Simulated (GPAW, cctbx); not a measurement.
# Cu under hydrostatic strain (PBE): the 111 structure factor

Question: how do the X-ray and electron structure factors of 111 follow the lattice constant, and does the bonding part keep its size?

Cu (Fm-3m, 4 atoms in the cube) is run at 7 fixed lattice constants; settings at the smallest: PBE, 600 eV, 14×14×14 k-points, Fermi–Dirac width 0.1 eV. All densities: GPAW, PBE, all-electron density rebuilt from PAW, static atoms, no spin–orbit coupling; “free” means superposed spherical PBE atoms. F and V are absolute values.

```csv
a (Å),d (Å),F free (e),F crystal (e),ΔF (e),V free (V),V crystal (V),Δρ at the bond midpoint (e/Å³)
3.4896,2.0147,86.39,85.66,-0.73,12.963,13.282,+0.04
3.5441,2.0462,86.95,86.23,-0.72,12.521,12.833,+0.04
3.5914,2.0735,87.43,86.71,-0.72,12.155,12.459,+0.04
3.6350,2.0987,87.86,87.15,-0.71,11.829,12.127,+0.03
3.6823,2.1260,88.31,87.61,-0.70,11.490,11.780,+0.03
3.7804,2.1826,89.21,88.53,-0.68,10.825,11.101,+0.03
```

**Problem.** Fit |V(111)| of the crystal against a and predict it at a = 3.7295 Å.

Take x = a − 3.6. Least squares by hand for |V| = A + B·x, n = 6: Σx = 0.12280, Σy = 73.5820, Σx² = 0.055929, Σxy = 1.1057. B = (nΣxy − ΣxΣy)/(nΣx² − (Σx)²) = -7.4933, A = (Σy − BΣx)/n = 12.4170. Residuals: +0.038, -0.003, -0.022, -0.028, -0.020, +0.036 V.

At x = 0.1295 the line gives 11.447 V.

A parabola through the same points has an x² coefficient of +3.0510 (r.m.s. residual 0.001, against 0.027 for the line) and gives 11.446 V.

The withheld run gives 11.446 V: the line misses by +0.001 and the parabola by 0.000 V, on a range of 2.181 V across the series. The line's close hit is chance: its residuals are curved and cross zero near this point. Its full row: a (Å) 3.7295, d (Å) 2.1532, F free (e) 88.75, F crystal (e) 88.06, ΔF (e) -0.69, V free (V) 11.163, V crystal (V) 11.446, Δρ at the bond midpoint (e/Å³) +0.03.

|V| falls by 0.272 V, or 2.2 %, for each per cent of expansion. The bonding part ΔF goes from -0.73 e at the smallest cell to -0.68 e at the largest, so it shrinks as the cell expands. In V it is worth +2.5 to +2.5 %.

Wall times in the study that this comes from, which may hold more runs than are used here (Cu), on shared hosts:

| program | run | level | atoms | k-mesh | cutoff | hardware | runs | wall time |
| --- | --- | --- | --- | --- | --- | --- | --- | --- |
| GPAW | SCF and density | PBE | 1 | 14×14×14 | 600 eV | 4 MPI ranks of Arm Neoverse V2 | 5 | 4.9 to 5.4 s each |
| cctbx | structure factors | – | – | – | – | 1 thread of Arm Neoverse V2 | 6 | 0.22 to 0.27 s each |
| GPAW | SCF and density | PBE | 1 | 14×14×14 | 600 eV | 4 MPI ranks of AMD EPYC 9R14 (Zen 4) | 1 | 6.7 s |
| cctbx | structure factors | – | – | – | – | 1 thread of AMD EPYC 9R14 (Zen 4) | 1 | 0.3 s |
| GPAW | SCF and density | PBE | 1 | 13×13×13 | 600 eV | 4 MPI ranks of Arm Neoverse V2 | 1 | 5 s |

Each time is that of one step. Some steps read the files of earlier runs, which need not all be listed here.

[Logs are printed without paths, hosts, clocks, repeated set-up lines and the standing remarks that a program may print on its own settings, such as how far it seeks lower states.]
